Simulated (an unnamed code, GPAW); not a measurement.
# CN/Mo(110) in an electric field, part 3 of 4

Aim: the dipole that a field along the normal induces in CN/Mo(110).

GPAW 26.7.0 and the unnamed code; unnamed-code plane waves; slab in vacuum with a dipole correction, relaxation; PAW set soft_1 (the session's first sound run).

So far, upper work function (eV): step 2 (relaxing the atoms, PBE) 7.12; step 3 (plane waves, PBE) 7.07.

## Step 6: Field on

Level of this step: GPAW, PAW setups; slab in vacuum (GPAW).

File run.py:

```python
import json
import numpy as np
from ase import Atoms
from gpaw import GPAW, PW
from gpaw.external import ConstantElectricField

slab = Atoms(
    ['Mo', 'Mo', 'Mo', 'Mo', 'Mo', 'Mo', 'Mo', 'Mo', 'Mo', 'Mo', 'Mo', 'Mo', 'Mo', 'Mo', 'Mo', 'Mo', 'C', 'C', 'N', 'N'],
    positions=[
        [0.00000, 0.00000, 8.00000],
        [2.22739, 0.00000, 10.22739],
        [-0.00000, -0.00000, 12.42608],
        [2.22739, 0.00000, 14.72172],
        [2.22739, 1.57500, 8.00000],
        [4.45477, 1.57500, 10.22739],
        [2.22739, 1.57500, 12.52235],
        [4.45477, 1.57500, 14.61052],
        [2.22739, -1.57500, 8.00000],
        [4.45477, -1.57500, 10.22739],
        [2.22739, -1.57500, 12.52235],
        [4.45477, -1.57500, 14.61052],
        [4.45477, 0.00000, 8.00000],
        [6.68216, 0.00000, 10.22739],
        [4.45477, 0.00000, 12.42608],
        [6.68216, 0.00000, 14.72172],
        [-0.00000, -0.00000, 16.18684],
        [4.45477, 0.00000, 16.18684],
        [0.00000, -0.00000, 17.38189],
        [4.45477, 0.00000, 17.38189]],
    cell=[[4.45477, -3.15, 0.0], [4.45477, 3.15, 0.0], [0.0, 0.0, 25.53828]],
    pbc=[True, True, False])

slab.calc = GPAW(mode=PW(500), xc='PBE', kpts={'size': (6, 6, 1), 'gamma': True},
                 occupations={'name': 'fermi-dirac', 'width': 0.1}, nbands='160%',
                 convergence={'density': 1e-05}, maxiter=200,
                 poissonsolver={'dipolelayer': 'xy'},
                 external=ConstantElectricField(-0.05, [0, 0, 1]),
                 symmetry={'tolerance': 1e-3}, txt='slab.txt')
result = {}
energy = slab.get_potential_energy()
fermi = slab.calc.get_fermi_level()
v = slab.calc.get_electrostatic_potential().mean((0, 1)) - fermi
n = slab.calc.get_pseudo_density().mean((0, 1))
L = slab.cell[2, 2]
z = np.arange(len(v)) * L / len(v)
low, high = slab.positions[:, 2].min(), slab.positions[:, 2].max()
below, above = np.interp([low - 5.8, high + 5.8], z, v)
slopes = [np.interp(x, z, np.gradient(v, z)) for x in (low - 5.8, high + 5.8)]
eps = np.array([[slab.calc.get_eigenvalues(k, s) for k in range(len(slab.calc.get_ibz_k_points()))]
                for s in range(slab.calc.get_number_of_spins())]) - fermi
top, bottom = eps[eps < 0].max(), eps[eps > 0].min()
dipole = slab.get_dipole_moment()[2]
print(f'energy {energy:.4f} eV, Fermi level {fermi:.4f} eV, dipole {dipole:.5f} e A')
print(f'potential 5.8 A off the faces, from the Fermi level: lower {below:.4f} eV, upper {above:.4f} eV')
print(f'slope of the potential there: lower {slopes[0]:.5f}, upper {slopes[1]:.5f} eV/A')
print(f'nearest levels on the mesh: {top:.4f} and {bottom:.4f} eV')
print('magnetic moment', round(slab.get_magnetic_moment(), 3))
result.update(energy=energy, fermi=fermi, dipole=dipole, below=below, above=above, slopes=slopes, edges=[top, bottom],
              z=z.tolist(), v=v.tolist(), n=n.tolist(), positions=slab.positions.tolist(),
              forces=slab.get_forces(apply_constraint=False).tolist(), moments=slab.get_magnetic_moments().tolist())
json.dump(result, open('result.json', 'w'))
```

The run is started by

```sh
$ OMP_NUM_THREADS=1 OPENBLAS_NUM_THREADS=1 python run.py
```

What it wrote:

```text
energy -203.3607 eV, Fermi level 1.5574 eV, dipole -0.46993 e A
potential 5.8 A off the faces, from the Fermi level: lower 4.2834 eV, upper 7.3116 eV
slope of the potential there: lower 0.00030, upper 0.00034 eV/A
nearest levels on the mesh: -0.0416 and 0.0041 eV
magnetic moment 0.0
```

Electrostatic potential energy of an electron (without an applied field's), less the Fermi level, planar mean against z:

z (Å), electrostatic potential energy of an electron (without an applied field's), less the Fermi level, planar mean (eV) and a bar from the least value:
```
      0.0        5.8 #############################
      0.5        4.3 ###########################
      1.0        4.3 ###########################
      1.5        4.3 ###########################
      2.0        4.3 ###########################
      2.5        4.3 ###########################
      3.0        4.3 ###########################
      3.5        4.3 ###########################
      4.0        4.3 ###########################
      4.5        4.3 ###########################
      5.0        4.2 ###########################
      5.5        4.1 ###########################
      6.0        3.7 ###########################
      6.5        2.5 ##########################
      7.0       -1.4 #######################
      7.5      -13.8 ############
      8.0      -28.2 
      8.5      -13.9 ############
      9.0       -2.7 ######################
      9.5       -6.9 ##################
     10.0      -24.5 ###
     10.5      -23.0 ####
     11.0       -5.8 ###################
     11.5       -2.9 #####################
     12.0      -15.0 ###########
     12.5      -28.3 
     13.0      -13.1 #############
     13.5       -2.7 ######################
     14.0       -8.4 #################
     14.5      -25.8 ##
     15.0      -20.4 #######
     15.5       -5.2 ###################
     16.0       -4.1 ####################
     16.5       -0.4 ########################
     17.0        1.5 #########################
     17.5       -1.4 #######################
     18.0        5.5 ############################
     18.5        7.0 ##############################
     19.0        7.3 ##############################
     19.5        7.3 ##############################
     20.0        7.3 ##############################
     20.5        7.3 ##############################
     21.0        7.3 ##############################
     21.5        7.3 ##############################
     22.0        7.3 ##############################
     22.5        7.3 ##############################
     23.0        7.3 ##############################
     23.5        7.3 ##############################
     24.0        7.3 ##############################
     24.5        7.3 ##############################
     25.0        7.3 ##############################
```

## Step 7: Field on

Changes to run.py since step 6:

```diff
@@ -36,3 +36,3 @@
                  poissonsolver={'dipolelayer': 'xy'},
-                 external=ConstantElectricField(-0.05, [0, 0, 1]),
+                 external=ConstantElectricField(0.05, [0, 0, 1]),
                  symmetry={'tolerance': 1e-3}, txt='slab.txt')
```

What it wrote:

```text
energy -203.3227 eV, Fermi level 1.5011 eV, dipole -0.29022 e A
potential 5.8 A off the faces, from the Fermi level: lower 4.9637 eV, upper 6.8333 eV
slope of the potential there: lower 0.00026, upper 0.00034 eV/A
nearest levels on the mesh: -0.0058 and 0.0085 eV
magnetic moment 0.0
```

The electrostatic potential energy of an electron (without an applied field's), less the Fermi level, planar mean oscillates, so the rows of the table below give means over windows of 2.27 Å about each position, cut where the curve ends. Its maxima inside the range that stand out by 2 % of the span (Å: eV): 9.1: -1.92, 11.4: -2.05, 13.5: -2.67, 15.8: -3.37, 16.8: 1.85. Its minima: 8.0: -27.8, 10.2: -28.5, 12.5: -28.4, 14.7: -28.3, 16.2: -5.06, 17.4: -2.93.

Electrostatic potential energy of an electron (without an applied field's), less the Fermi level, planar mean against z; means over each step:

```
z (Å)  electrostatic potential energy of an electron (without an applied field's), less the Fermi level, planar mean (eV)
 1.14                                                                                                                5.04
 3.41                                                                                                                4.96
 5.68                                                                                                                4.25
 7.95                                                                                                               -12.6
10.22                                                                                                               -13.2
12.49                                                                                                               -13.4
14.76                                                                                                               -13.7
17.03                                                                                                              -0.233
19.30                                                                                                                6.71
21.57                                                                                                                6.83
23.84                                                                                                                6.83
```

## Step 8: Field on

Changes to run.py since step 7:

```diff
@@ -36,3 +36,3 @@
                  poissonsolver={'dipolelayer': 'xy'},
-                 external=ConstantElectricField(0.05, [0, 0, 1]),
+                 external=ConstantElectricField(0.1, [0, 0, 1]),
                  symmetry={'tolerance': 1e-3}, txt='slab.txt')
```

What it wrote:

```text
energy -203.3105 eV, Fermi level 1.4726 eV, dipole -0.20006 e A
potential 5.8 A off the faces, from the Fermi level: lower 5.3055 eV, upper 6.5939 eV
slope of the potential there: lower 0.00024, upper 0.00034 eV/A
nearest levels on the mesh: -0.0105 and 0.0090 eV
magnetic moment 0.0
```

Electrostatic potential energy of an electron (without an applied field's), less the Fermi level, planar mean against z:

```
z (Å)  electrostatic potential energy of an electron (without an applied field's), less the Fermi level, planar mean (eV)
  0.0                                                                                                                5.95
  0.5                                                                                                                5.31
  1.0                                                                                                                5.31
  1.5                                                                                                                5.31
  2.0                                                                                                                5.31
  2.5                                                                                                                5.31
  3.0                                                                                                                5.31
  3.5                                                                                                                5.30
  4.0                                                                                                                5.30
  4.5                                                                                                                5.29
  5.0                                                                                                                5.25
  5.5                                                                                                                5.12
  6.0                                                                                                                4.71
  6.5                                                                                                                3.42
  7.0                                                                                                              -0.567
  7.5                                                                                                               -13.0
  8.0                                                                                                               -27.5
  8.5                                                                                                               -13.2
  9.0                                                                                                               -2.09
  9.5                                                                                                               -6.42
 10.0                                                                                                               -24.1
 10.5                                                                                                               -22.7
 11.0                                                                                                               -5.58
 11.5                                                                                                               -2.70
 12.0                                                                                                               -14.9
 12.5                                                                                                               -28.3
 13.0                                                                                                               -13.1
 13.5                                                                                                               -2.85
 14.0                                                                                                               -8.55
 14.5                                                                                                               -26.1
 15.0                                                                                                               -20.7
 15.5                                                                                                               -5.61
 16.0                                                                                                               -4.61
 16.5                                                                                                              -0.924
 17.0                                                                                                               0.868
 17.5                                                                                                               -2.07
 18.0                                                                                                                4.82
 18.5                                                                                                                6.31
 19.0                                                                                                                6.55
 19.5                                                                                                                6.58
 20.0                                                                                                                6.59
 20.5                                                                                                                6.59
 21.0                                                                                                                6.59
 21.5                                                                                                                6.59
 22.0                                                                                                                6.59
 22.5                                                                                                                6.59
 23.0                                                                                                                6.59
 23.5                                                                                                                6.59
 24.0                                                                                                                6.59
 24.5                                                                                                                6.59
 25.0                                                                                                                6.59
```

The dipole is now -0.200 e Å, against -0.38 in the run without a field.

[end of part 3 of 4]

[Logs are printed without paths, hosts, clocks, repeated set-up lines and the standing remarks that a program may print on its own settings, such as how far it seeks lower states.]

[Hosts, paths, dates, database ids (printed as entryN), source tags and the programs' standing remarks are cut or masked in the printed files.]
